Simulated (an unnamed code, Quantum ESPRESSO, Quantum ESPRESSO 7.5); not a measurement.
**Complex bands of SrTiO3, cubic perovskite type, lattice constant set to 3.881 Å**

How good a tunnel barrier is SrTiO3, cubic perovskite type, lattice constant set to 3.881 Å?

Program: Quantum ESPRESSO 7.5. Level of theory: plane-wave DFT, LDA, GBRV ultrasoft pseudopotentials (cross-check by the unnamed code with PAW datasets). Results are calculated unless marked as measured.

### Step 1. Set-up

Symmetry: Pm-3m, No. 221, cubic system. The conventional cell has a = 3.881 Å, b = 3.881 Å, c = 3.881 Å, α = 90.00°, β = 90.00°, γ = 90.00°. Sr has 12 O at 2.74 Å nearest. Nearest to O lie 2 Ti at 1.94 Å and 4 Sr at 2.74 Å. Ti has 6 O at 1.94 Å nearest. Farther neighbours and most contacts between anions are not listed.

### Step 2. Self-consistent run

pwcond needs a cell whose third axis lies along the current and stands perpendicular to the other two.

Contents of scf.in:

```
&control
  prefix = 'scf'
  outdir = './out'
  pseudo_dir = './pseudo'
  calculation = 'scf'
  tprnfor = .true.
/
&system
  ibrav = 0
  nat = 5
  ntyp = 3
  ecutwfc = 40
  ecutrho = 200
  occupations = 'fixed'
  nbnd = 24
/
&electrons
  conv_thr = 1e-09
  mixing_beta = 0.6
  electron_maxstep = 120
/
ATOMIC_SPECIES
  Sr  87.6200  sr_lda_v1.uspp.F.UPF
  O   15.9990  o_lda_v1.2.uspp.F.UPF
  Ti  47.8670  ti_lda_v1.4.uspp.F.UPF
CELL_PARAMETERS angstrom
  3.88100000000000 0.00000000000000 0.00000000000000
  0.00000000000000 3.88100000000000 0.00000000000000
  0.00000000000000 0.00000000000000 3.88100000000000
ATOMIC_POSITIONS crystal
  Sr  0.000000000000 0.000000000000 0.000000000000
  O   0.500000000000 0.500000000000 0.000000000000
  Ti  0.500000000000 0.500000000000 0.500000000000
  O   0.500000000000 0.000000000000 0.500000000000
  O   0.000000000000 0.500000000000 0.500000000000
K_POINTS automatic
  6 6 6 0 0 0
```

The run is started by

```bash
$ OMP_NUM_THREADS=1 mpirun -n 2 pw.x -nk 2 -in scf.in > scf.out
```

Log:

```text
Program PWSCF v.7.5 starts
[citation notice left out]

     Parallel version (MPI & OpenMP), running on       2 processor cores
     Number of MPI processes:                 2
     Threads/MPI process:                     1

     MPI processes distributed on     1 nodes
[...]
Current dimensions of program PWSCF are:
     Max number of different atomic species (ntypx) = 10
     Max number of k-points (npk) =  40000
     Max angular momentum in pseudopotentials (lmaxx) =  4
     Message from routine setup:
     using ibrav=0 with symmetry is DISCOURAGED, use correct ibrav instead

     K-points division:     npool     =       2
     Subspace diagonalization in iterative solution of the eigenvalue problem:
     a serial algorithm will be used

     G-vector sticks info
     --------------------
     sticks:   dense  smooth     PW     G-vecs:    dense   smooth      PW
     Sum         861     673    221                18853    13397    2373

     Using Slab Decomposition

     bravais-lattice index     =            0
     lattice parameter (alat)  =       7.3340  a.u.
     unit-cell volume          =     394.4823 (a.u.)^3
     number of atoms/cell      =            5
     number of atomic types    =            3
     number of electrons       =        40.00
     number of Kohn-Sham states=           24
     kinetic-energy cutoff     =      40.0000  Ry
     charge density cutoff     =     200.0000  Ry
     scf convergence threshold =      1.0E-09
     mixing beta               =       0.6000
     number of iterations used =            8  plain     mixing
     Exchange-correlation=  SLA  PZ   NOGX NOGC
                           (   1   1   0   0   0   0   0)

     celldm(1)=   7.334027  celldm(2)=   0.000000  celldm(3)=   0.000000
     celldm(4)=   0.000000  celldm(5)=   0.000000  celldm(6)=   0.000000

     crystal axes: (cart. coord. in units of alat)
               a(1) = (   1.000000   0.000000   0.000000 )
               a(2) = (   0.000000   1.000000   0.000000 )
               a(3) = (   0.000000   0.000000   1.000000 )

     reciprocal axes: (cart. coord. in units 2 pi/alat)
               b(1) = (  1.000000  0.000000  0.000000 )
               b(2) = (  0.000000  1.000000  0.000000 )
               b(3) = (  0.000000  0.000000  1.000000 )

     PseudoPot. # 1 for Sr read from file:
     ./pseudo/sr_lda_v1.uspp.F.UPF
     Pseudo is Ultrasoft + core correction, Zval = 10.0
     Generated by new atomic code, or converted to UPF format
     Using radial grid of  883 points,  6 beta functions with:
                l(1) =   0
                l(2) =   0
                l(3) =   1
                l(4) =   1
                l(5) =   2
                l(6) =   2
     Q(r) pseudized with  6 coefficients,  rinner =    1.400   1.400   1.400
                                                       1.400   1.400

     PseudoPot. # 2 for O  read from file:
     ./pseudo/o_lda_v1.2.uspp.F.UPF
     Pseudo is Ultrasoft + core correction, Zval =  6.0
     Generated by new atomic code, or converted to UPF format
     Using radial grid of  737 points,  5 beta functions with:
                l(1) =   0
                l(2) =   0
                l(3) =   1
                l(4) =   1
                l(5) =   2
     Q(r) pseudized with  8 coefficients,  rinner =    0.900   0.900   0.900
                                                       0.900   0.900

     PseudoPot. # 3 for Ti read from file:
     ./pseudo/ti_lda_v1.4.uspp.F.UPF
     Pseudo is Ultrasoft + core correction, Zval = 12.0
     Generated by new atomic code, or converted to UPF format
     Using radial grid of  851 points,  6 beta functions with:
                l(1) =   0
                l(2) =   0
                l(3) =   1
                l(4) =   1
                l(5) =   2
                l(6) =   2
     Q(r) pseudized with  6 coefficients,  rinner =    1.000   1.000   1.000
                                                       1.000   1.000

     atomic species   valence    mass     pseudopotential
     Sr               10.00    87.62000     Sr( 1.00)
     O                 6.00    15.99900     O ( 1.00)
     Ti               12.00    47.86700     Ti( 1.00)

     48 Sym. Ops., with inversion, found

   Cartesian axes

     site n.     atom                  positions (alat units)
         1        Sr     tau(   1) = (   0.0000000   0.0000000   0.0000000  )
         2        O      tau(   2) = (   0.5000000   0.5000000   0.0000000  )
         3        Ti     tau(   3) = (   0.5000000   0.5000000   0.5000000  )
         4        O      tau(   4) = (   0.5000000   0.0000000   0.5000000  )
         5        O      tau(   5) = (   0.0000000   0.5000000   0.5000000  )

     number of k points=    20
                       cart. coord. in units 2pi/alat
        k(    1) = (   0.0000000   0.0000000   0.0000000), wk =   0.0092593
        k(    2) = (   0.0000000   0.0000000   0.1666667), wk =   0.0555556
        k(    3) = (   0.0000000   0.0000000   0.3333333), wk =   0.0555556
        k(    4) = (   0.0000000   0.0000000  -0.5000000), wk =   0.0277778
        k(    5) = (   0.0000000   0.1666667   0.1666667), wk =   0.1111111
        k(    6) = (   0.0000000   0.1666667   0.3333333), wk =   0.2222222
        k(    7) = (   0.0000000   0.1666667  -0.5000000), wk =   0.1111111
        k(    8) = (   0.0000000   0.3333333   0.3333333), wk =   0.1111111
        k(    9) = (   0.0000000   0.3333333  -0.5000000), wk =   0.1111111
        k(   10) = (   0.0000000  -0.5000000  -0.5000000), wk =   0.0277778
[...]
k(   20) = (  -0.5000000  -0.5000000  -0.5000000), wk =   0.0092593

     Dense  grid:    18853 G-vectors     FFT dimensions: (  36,  36,  36)

     Smooth grid:    13397 G-vectors     FFT dimensions: (  30,  30,  30)

     Estimated max dynamical RAM per process >      52.19 MB

     Estimated total dynamical RAM >      99.78 MB

     Check: negative core charge=   -0.000005

     Initial potential from superposition of free atoms

     starting charge      38.9729, renormalised to      40.0000

     negative rho (up, down):  6.300E-02 0.000E+00
     Starting wfcs are   35 randomized atomic wfcs

     total cpu time spent up to now is        1.6 secs

     per-process dynamical memory:    46.5 Mb

     Self-consistent Calculation

     iteration #  1     ecut=    40.00 Ry     beta= 0.60
     Davidson diagonalization with overlap
     ethr =  1.00E-02,  avg # of iterations =  1.9

     negative rho (up, down):  6.201E-02 0.000E+00

     total cpu time spent up to now is        2.0 secs

     total energy              =    -286.70376315 Ry
     estimated scf accuracy    <       0.87978347 Ry

     iteration #  2     ecut=    40.00 Ry     beta= 0.60
[...]
negative rho (up, down):  6.214E-02 0.000E+00

[...]
total energy              =    -286.35752832 Ry
     estimated scf accuracy    <       3.85768373 Ry

     iteration #  3     ecut=    40.00 Ry     beta= 0.60
[...]
negative rho (up, down):  6.331E-02 0.000E+00

[...]
total energy              =    -287.08255330 Ry
     estimated scf accuracy    <       0.16595074 Ry

     iteration #  4     ecut=    40.00 Ry     beta= 0.60
[...]
negative rho (up, down):  6.402E-02 0.000E+00

[...]
total energy              =    -287.08264794 Ry
     estimated scf accuracy    <       0.03788471 Ry

     iteration #  5     ecut=    40.00 Ry     beta= 0.60
[...]
negative rho (up, down):  6.414E-02 0.000E+00

[...]
total energy              =    -287.08960005 Ry
     estimated scf accuracy    <       0.00020353 Ry

     iteration #  6     ecut=    40.00 Ry     beta= 0.60
[...]
negative rho (up, down):  6.411E-02 0.000E+00

[...]
total energy              =    -287.08969335 Ry
     estimated scf accuracy    <       0.00013196 Ry

     iteration #  7     ecut=    40.00 Ry     beta= 0.60
[...]
negative rho (up, down):  6.411E-02 0.000E+00

[...]
total energy              =    -287.08971255 Ry
     estimated scf accuracy    <       0.00000184 Ry

     iteration #  8     ecut=    40.00 Ry     beta= 0.60
[...]
negative rho (up, down):  6.411E-02 0.000E+00

[...]
total energy              =    -287.08971349 Ry
     estimated scf accuracy    <       0.00000498 Ry

     iteration #  9     ecut=    40.00 Ry     beta= 0.60
[...]
negative rho (up, down):  6.410E-02 0.000E+00

[...]
total energy              =    -287.08971412 Ry
     estimated scf accuracy    <       0.00000007 Ry

     iteration # 10     ecut=    40.00 Ry     beta= 0.60
[...]
negative rho (up, down):  6.410E-02 0.000E+00

[...]
total energy              =    -287.08971414 Ry
     estimated scf accuracy    <       0.00000001 Ry

     iteration # 11     ecut=    40.00 Ry     beta= 0.60
[...]
negative rho (up, down):  6.410E-02 0.000E+00

[...]
End of self-consistent calculation

          k = 0.0000 0.0000 0.0000 (  1743 PWs)   bands (ev):

   -45.7659 -22.5091 -22.3716 -22.3716 -22.3716  -7.2335  -6.1846  -6.1846
    -4.5528  -4.5528  -4.5528   7.0903   7.0903   7.0903   8.7180   8.7180
     8.7180   9.6029   9.6029   9.6029  11.7615  11.7615  11.7615  14.4587

          k = 0.0000 0.0000 0.1667 (  1699 PWs)   bands (ev):

   -45.7656 -22.5320 -22.3706 -22.3706 -22.3608  -7.2628  -6.1800  -6.1732
    -4.5393  -4.5393  -4.3475   6.7244   7.0648   7.0648   8.3609   8.3609
     8.4698   8.8232   9.4474   9.4474  11.8053  12.3737  12.3737  14.4732

          k = 0.0000 0.0000 0.3333 (  1703 PWs)   bands (ev):

   -45.7649 -22.5745 -22.3688 -22.3688 -22.3425  -7.4153  -6.1501  -5.9740
    -4.5121  -4.5121  -4.0174   5.9482   7.0280   7.0280   7.7684   7.7701
     7.7701   8.0404   9.2765   9.2765  11.8964  13.3618  13.3618  14.4851

          k = 0.0000 0.0000-0.5000 (  1686 PWs)   bands (ev):

   -45.7646 -22.5947 -22.3679 -22.3679 -22.3341  -7.5102  -6.1385  -5.8130
    -4.4983  -4.4983  -3.8790   5.5357   7.0300   7.0300   7.3810   7.5006
     7.5006   7.8501   9.2131   9.2131  11.9437  13.8106  13.8106  14.4889

          k = 0.0000 0.1667 0.1667 (  1699 PWs)   bands (ev):

   -45.7652 -22.5383 -22.3901 -22.3697 -22.3470  -7.2305  -6.2385  -6.1394
    -4.5251  -4.4226  -4.2914   6.4981   6.8947   7.0418   7.6601   8.1028
     8.6255   8.7104   9.1013   9.2093  12.3307  12.4680  12.6725  14.8427

          k = 0.0000 0.1667 0.3333 (  1696 PWs)   bands (ev):

   -45.7646 -22.5602 -22.3941 -22.3679 -22.3446  -7.2816  -6.1777  -6.0502
    -4.4962  -4.3739  -4.0572   5.8877   6.5595   6.9620   7.0092   7.6080
     8.0139   8.6831   8.9422   8.9553  12.4525  13.3734  13.4218  14.9637

[...]
highest occupied, lowest unoccupied level (ev):     9.9433   11.7615

!    total energy              =    -287.08971414 Ry
     estimated scf accuracy    <          6.7E-10 Ry

     The total energy is the sum of the following terms:
     one-electron contribution =     -75.33821010 Ry
     hartree contribution      =      59.97872240 Ry
     xc contribution           =     -57.90929499 Ry
     ewald contribution        =    -213.82093144 Ry

     convergence has been achieved in  11 iterations

     negative rho (up, down):  6.410E-02 0.000E+00

     Forces acting on atoms (cartesian axes, Ry/au):

     atom    1 type  1   force =     0.00000000    0.00000000    0.00000000
     atom    2 type  2   force =     0.00000000    0.00000000    0.00000000
     atom    3 type  3   force =     0.00000000    0.00000000    0.00000000
     atom    4 type  2   force =     0.00000000    0.00000000    0.00000000
     atom    5 type  2   force =     0.00000000    0.00000000    0.00000000

     Total force =     0.000000     Total SCF correction =     0.000000

[...]
=------------------------------------------------------------------------------=
   JOB DONE.
=------------------------------------------------------------------------------=
```

The job ended after 8.4 s (2 MPI ranks of Intel Xeon Platinum 8559C (Emerald Rapids), shared host; peak memory 0.2 GiB).

This step gave:

```
free energy                          : -3906.0545 eV
valence top, on the run's zero       : 9.943 eV
conduction bottom, on the run's zero : 11.76 eV
gap by band count                    : 1.818 eV
```

The program's own clock; routines nest. Time by routine:

```tsv
routine	wall time (s)	calls
PWSCF	7.55	1
electrons	5.86	1
c_bands	4.18	11
cegterg	3.13	110
h_psi	2.35	476
fftw	1.93	16522
vloc_psi	1.89	476
init_run	1.28	1
sum_band	1.18	11
hinit0	0.65	1
newd	0.51	12
calbec	0.35	626
fft	0.35	74
wfcinit	0.28	1
```

The run needed 11 iterations to bring the estimated error under 1e-09 Ry.

(Continued in part 2 of 4.)

[Logs are printed without paths, hosts, clocks, repeated set-up lines and the standing remarks that a program may print on its own settings, such as how far it seeks lower states.]

[Hosts, paths, dates, database ids (printed as entryN), source tags and the programs' standing remarks are cut or masked in the printed files.]

[Maps of the electrostatic potential energy from the unnamed code leave out the sawtooth potential of an applied field or a dipole correction, so their vacuum need not be flat; planar profiles and work functions include it.]
